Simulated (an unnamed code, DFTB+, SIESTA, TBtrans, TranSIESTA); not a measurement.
## 1,4-benzenedithiolate between two Ag chains (relaxed at zero bias, lead layers held): electron transport

A study of how the conductance of 1,4-benzenedithiolate between two Ag chains (relaxed at zero bias, lead layers held) changes with the level of theory. The current runs along the third cell vector; the first and last atoms are layers of the leads.

Calculated with SIESTA 5.4.2, the unnamed code, TranSIESTA 5.4.2, TBtrans 5.4.2 and DFTB+ 25.1; PBE, numerical atomic orbitals (DZP), PseudoDojo norm-conserving files converted to PSML; other levels are named step by step, in the first sound run; inputs show where later runs differ.

## (1) The structure

The cell holds 22 atoms: 10 Ag, 2 S, 4 H and 6 C. Cell: a = 11.366 Å, b = 9.000 Å, c = 33.878 Å, α = 90.0°, β = 90.0°, γ = 90.0°. Regions: left electrode layer, 3 atoms (3 Ag); scattering region, 16 atoms (4 Ag, 2 S, 4 H and 6 C); right electrode layer, 3 atoms (3 Ag). Vacuum lies along a and b. The structure's axis is c.

## (2) Relaxation with the leads held

Contact distances set the coupling to the leads, so they are relaxed before any transport step; the lead layers are held so that they stay copies of the electrode cell.

The input, RELAX.fdf:

```
SystemLabel RELAX
NumberOfAtoms 22
NumberOfSpecies 4
%block ChemicalSpeciesLabel
  1 47 Ag
  2 16 S
  3 1 H
  4 6 C
%endblock ChemicalSpeciesLabel
LatticeConstant 1.0 Ang
%block LatticeVectors
  11.366347 0.000000 0.000000
  0.000000 9.000000 0.000000
  0.000000 0.000000 33.878088
%endblock LatticeVectors
AtomicCoordinatesFormat Ang
%block AtomicCoordinatesAndAtomicSpecies
  5.683174 4.500000 1.330000 1
  5.683174 4.500000 3.990000 1
  5.683174 4.500000 6.650000 1
  5.683174 4.500000 9.310000 1
  5.683174 4.500000 11.970000 1
  4.660844 5.541996 13.925169 2
  7.343080 5.550427 15.093999 3
  5.239534 5.531348 15.606867 4
  6.606660 5.538248 15.893604 4
  3.250000 5.546500 16.452774 3
  4.318391 5.538359 16.657134 4
  7.047955 5.538359 17.220954 4
  8.116346 5.546500 17.425314 3
  4.759686 5.538249 17.984485 4
  6.126812 5.531349 18.271221 4
  4.023266 5.550429 18.784089 3
  6.705502 5.541998 19.952919 2
  5.683174 4.500000 21.908088 1
  5.683174 4.500000 24.568088 1
  5.683174 4.500000 27.228088 1
  5.683174 4.500000 29.888088 1
  5.683174 4.500000 32.548088 1
%endblock AtomicCoordinatesAndAtomicSpecies
XC.Functional GGA
XC.Authors PBE
PAO.BasisSize DZP
PAO.EnergyShift 0.01 Ry
PAO.SplitNorm 0.15
Mesh.Cutoff 300 Ry
ElectronicTemperature 800 K
Spin non-polarized
MaxSCFIterations 100
SCF.MustConverge false
SCF.DM.Tolerance 0.0002
SCF.H.Tolerance 0.002 eV
SCF.Mixer.Method Pulay
SCF.Mixer.Weight 0.1
SCF.Mixer.History 10
WriteMullikenPop 1
%block kgrid.MonkhorstPack
  1 0 0 0.0
  0 1 0 0.0
  0 0 3 0.0
%endblock kgrid.MonkhorstPack
MD.TypeOfRun Broyden
MD.Steps 40
MD.MaxForceTol 0.05 eV/Ang
MD.MaxDispl 0.15 Ang
Geometry.Must.Converge false
WriteForces true
WriteMDXmol true
%block Geometry.Constraints
  atom [1 -- 3]
  atom [20 -- 22]
%endblock Geometry.Constraints
```

Run with:

```bash
$ OMP_NUM_THREADS=1 mpirun -n 2 siesta RELAX.fdf > relax.out
```

What it wrote:

```text
[set-up: chosen lines alone; mixer, timer, moment and ruler lines and repeats of a warning are left out throughout]
                           *  WELCOME TO SIESTA  *
reinit: Reading from file RELAX.fdf
reinit: System Label: RELAX
Semicore shell(s) with  8 electrons included in the valence for Ag
%block PAO.Basis                 # Define Basis set
# WARNING: This information might be incomplete!
Ag                    5                    # Species label, number of l-shells
 n=4   0   1                         # n, l, Nzeta
   2.481
   1.000
 n=5   0   2                         # n, l, Nzeta
   6.899      5.057
   1.000      1.000
 n=4   1   1                         # n, l, Nzeta
   2.799
   1.000
 n=5   1   1                         # n, l, Nzeta
   6.899
   1.000
 n=4   2   2                         # n, l, Nzeta
   4.369      2.859
   1.000      1.000
S                     2                    # Species label, number of l-shells
 n=3   0   2                         # n, l, Nzeta
   4.449      3.085
   1.000      1.000
 n=3   1   2 P   1                   # n, l, Nzeta, Polarization, NzetaPol
   5.501      3.851
   1.000      1.000
H                     1                    # Species label, number of l-shells
 n=1   0   2 P   1                   # n, l, Nzeta, Polarization, NzetaPol
   5.233      3.529
   1.000      1.000
C                     2                    # Species label, number of l-shells
 n=2   0   2                         # n, l, Nzeta
   4.484      3.048
   1.000      1.000
 n=2   1   2 P   1                   # n, l, Nzeta, Polarization, NzetaPol
   5.436      3.692
   1.000      1.000
%endblock PAO.Basis
siesta: System type = chain
initatomlists: Number of atoms, orbitals, and projectors:     22   314   284
redata: Spin configuration                          = none
redata: Mesh Cutoff                                 =   300.0000 Ry
redata: Max. number of SCF Iter                     =      100
Total number of electrons:   230.000000
siesta: k-grid: Number of k-points = 2
  [ 1 -- 3 ]
  [ 20 -- 22 ]
                        Begin Broyden opt. move =      0
Attempting to read DM from file... Failed...
InitMesh: MESH = 120 x 96 x 360 = 4147200
InitMesh: Mesh cutoff (required, used) =   300.000   308.051 Ry
[...]
iscf     Eharris(eV)        E_KS(eV)     FreeEng(eV)     dDmax    Ef(eV) dHmax(eV)
   scf:    1   -43110.163196   -43562.625028   -43563.176238  1.915162 -2.308256 45.793596
   scf:    2   -43505.527075   -43708.355072   -43708.608071  1.071402 -2.949541 35.038308
   scf:    3   -43812.045012   -43783.608000   -43783.760181  0.695274 -3.888814  8.757831
   scf:    4   -43782.852712   -43786.702418   -43786.828701  0.390676 -4.128658  7.149820
   scf:    5   -43777.531206   -43787.280157   -43787.373229  0.416615 -4.124363  6.735037
   scf:    6   -43791.022087   -43789.364967   -43789.510098  0.102102 -4.225300  4.278358
   scf:    7   -43789.883805   -43790.799183   -43790.966600  0.223655 -4.315889  1.376284
   scf:    8   -43787.143518   -43789.863736   -43790.023584  0.190157 -4.247967  3.522756
   scf:    9   -43789.764032   -43790.784568   -43790.950105  0.209012 -4.309577  1.377323
   scf:   10   -43790.956814   -43790.921480   -43791.098084  0.049823 -4.283765  0.262293
   scf:   11   -43790.886053   -43790.906968   -43791.081559  0.012946 -4.288796  0.527793
   scf:   12   -43790.905996   -43790.925272   -43791.103519  0.026452 -4.282198  0.152090
[... 170 or more further cycles, with the geometry moves between them ...]
   scf:    7   -43791.373350   -43791.373340   -43791.552535  0.000135 -4.243671  0.000702
SCF Convergence by DM+H criterion
max |DM_out - DM_in|         :     0.0001348897
max |H_out - H_in|      (eV) :     0.0007019579
SCF cycle converged after 7 iterations
[...]
siesta: E_KS(eV) =           -43791.3733
[...]
Max    0.071446    constrained
[...]
Begin Broyden opt. move =     20
[...]
InitMesh: MESH = 120 x 96 x 360 = 4147200
InitMesh: Mesh cutoff (required, used) =   300.000   308.051 Ry
[...]
iscf     Eharris(eV)        E_KS(eV)     FreeEng(eV)     dDmax    Ef(eV) dHmax(eV)
   scf:    1   -43791.264618   -43791.363818   -43791.541035  0.031384 -4.245918  0.524563
   scf:    2   -43772.609191   -43785.322142   -43785.365963  0.330858 -4.081297  8.695490
   scf:    3   -43791.905037   -43791.378499   -43791.558209  0.296428 -4.236192  0.295574
   scf:    4   -43791.387228   -43791.385818   -43791.565027  0.011287 -4.239487  0.021817
   scf:    5   -43791.386004   -43791.385997   -43791.565039  0.001465 -4.240263  0.030046
   scf:    6   -43791.385078   -43791.385748   -43791.564958  0.003045 -4.239422  0.044056
   scf:    7   -43791.386135   -43791.386041   -43791.565118  0.002011 -4.240040  0.006460
   scf:    8   -43791.386047   -43791.386047   -43791.565102  0.000369 -4.240122  0.015175
   scf:    9   -43791.385896   -43791.385994   -43791.565116  0.001008 -4.239778  0.008827
   scf:   10   -43791.386036   -43791.386018   -43791.565122  0.000366 -4.239866  0.000256
   scf:   11   -43791.386004   -43791.386011   -43791.565122  0.000084 -4.239846  0.001997
SCF Convergence by DM+H criterion
max |DM_out - DM_in|         :     0.0000837774
max |H_out - H_in|      (eV) :     0.0019971158
SCF cycle converged after 11 iterations
[...]
siesta: E_KS(eV) =           -43791.3860
[...]
Max    0.049325    constrained
[...]
outcoor: Relaxed atomic coordinates (Ang):
[...]
siesta: Final energy (eV):
siesta:  Band Struct. =   -6538.237973
siesta:       Kinetic =   15456.761797
siesta:       Hartree =   36325.352421
siesta:         Edftu =       0.000000
siesta:       Eso     =       0.000000
siesta:    Ext. field =       0.000000
siesta:         Exch. =   -6478.177265
siesta:         Corr. =    -382.704954
siesta:     Bulk bias =       0.000000
siesta:   Exch.-corr. =   -6860.882219
siesta:  Ion-electron =  -88778.812839
siesta:       Ion-ion =      66.194829
siesta:       Ekinion =       0.000000
siesta: D3 dispersion =       0.000000
siesta:         Total =  -43791.386011
siesta:         Fermi =      -4.239846
siesta: Atomic forces (eV/Ang):
siesta:      1    0.000787   -0.001189    0.005833
siesta:      2   -0.013315   -0.004359    0.005181
siesta:      3    0.048004    0.067306    0.017604
siesta:      4   -0.035326   -0.023983   -0.009522
siesta:      5   -0.002401    0.045057   -0.011711
siesta:      6    0.039372   -0.003177   -0.041689
siesta:      7   -0.047528   -0.013113   -0.007056
siesta:      8   -0.016518    0.001616    0.006326
siesta:      9   -0.029526   -0.007610    0.020490
siesta:     10   -0.012919   -0.038779    0.025467
siesta:     11    0.001258   -0.021817    0.001247
siesta:     12   -0.007651   -0.021930   -0.008223
siesta:     13    0.016184   -0.038709   -0.024466
siesta:     14    0.028805   -0.007606   -0.011654
siesta:     15    0.019054    0.001629   -0.006973
siesta:     16    0.049325   -0.013138    0.004719
siesta:     17   -0.039881   -0.003200    0.041824
siesta:     18    0.002431    0.045075    0.011674
siesta:     19    0.035328   -0.023984    0.009540
siesta:     20   -0.048004    0.067305   -0.017613
siesta:     21    0.013315   -0.004359   -0.005178
siesta:     22   -0.000788   -0.001189   -0.005834
siesta: ----------------------------------------
siesta:    Tot    0.000004   -0.000152   -0.000012
[...]
WARNING: BASIS_ENTHALPY and BASIS_HARRIS_ENTHALPY files are deprecated. They will be removed in future releases.
[...]
Mulliken Atomic Populations:
Atom #   charge [q] valence [e]  Species
     1     0.005184   18.994816  Ag
     2    -0.016795   19.016795  Ag
     3     0.029852   18.970148  Ag
     4    -0.060489   19.060489  Ag
     5     0.057605   18.942395  Ag
     6    -0.093013    6.093013  S
     7    -0.220229    1.220229  H
     8     0.126993    3.873007  C
     9     0.199021    3.800979  C
    10    -0.223491    1.223491  H
    11     0.195363    3.804637  C
    12     0.195386    3.804614  C
    13    -0.223514    1.223514  H
    14     0.198997    3.801003  C
    15     0.126996    3.873004  C
    16    -0.220208    1.220208  H
    17    -0.093010    6.093010  S
    18     0.057602   18.942398  Ag
    19    -0.060489   19.060489  Ag
    20     0.029851   18.970149  Ag
    21    -0.016795   19.016795  Ag
    22     0.005184   18.994816  Ag
--------------------
 Total    -0.000000
[...]
Job completed
Job completed
```

It took 12 min on 2 MPI ranks of Intel Xeon Platinum 8259CL at 2.50GHz (Skylake/Cascade Lake), shared host; peak memory 1 GiB.

Relaxation path:

```
step  energy less that of the first step (eV)
   1                                   0.0000
   2                                  -0.1270
   3                                  -0.2224
   4                                  -0.2504
   5                                  -0.2688
   6                                  -0.2828
   7                                  -0.2866
   8                                  -0.3124
   9                                  -0.3321
  10                                  -0.3369
  11                                  -0.3451
  12                                  -0.3546
  13                                  -0.3602
  14                                  -0.3696
  15                                  -0.3793
  16                                  -0.3909
  17                                  -0.4066
  18                                  -0.4346
  19                                  -0.4439
  20                                  -0.4455
```

The atoms that moved most (Å):

```
atom      dx      dy      dz  length
 Ag5   0.050   0.524  -0.031   0.527
Ag18  -0.050   0.524   0.031   0.527
 S17   0.112  -0.059  -0.032   0.131
  S6  -0.112  -0.059   0.032   0.131
 H16  -0.059  -0.102   0.018   0.119
  H7   0.059  -0.102  -0.018   0.119
 C15  -0.009  -0.100   0.057   0.115
  C8   0.009  -0.100  -0.057   0.115
```

Numbers from this step:

- free energy: -43791.5651 eV
- Fermi energy: -4.240 eV
- orbitals: 314
- largest force component on a free atom: 0.04933 eV/Å
- geometry steps: 21

The path lists 20 of the run's 21 geometries; the energy of the last one is missing from the table. From the first geometry to the last the energy changes by -0.458 eV.

(Part 1 of 8 ends here.)

[Logs are printed without paths, hosts, clocks, repeated set-up lines and the standing remarks that a program may print on its own settings, such as how far it seeks lower states.]

[Hosts, paths, dates, database ids (printed as entryN), source tags and the programs' standing remarks are cut or masked in the printed files.]

[The hand estimate by Mott's formula is printed only where it lies within 25 % of the full integral.]
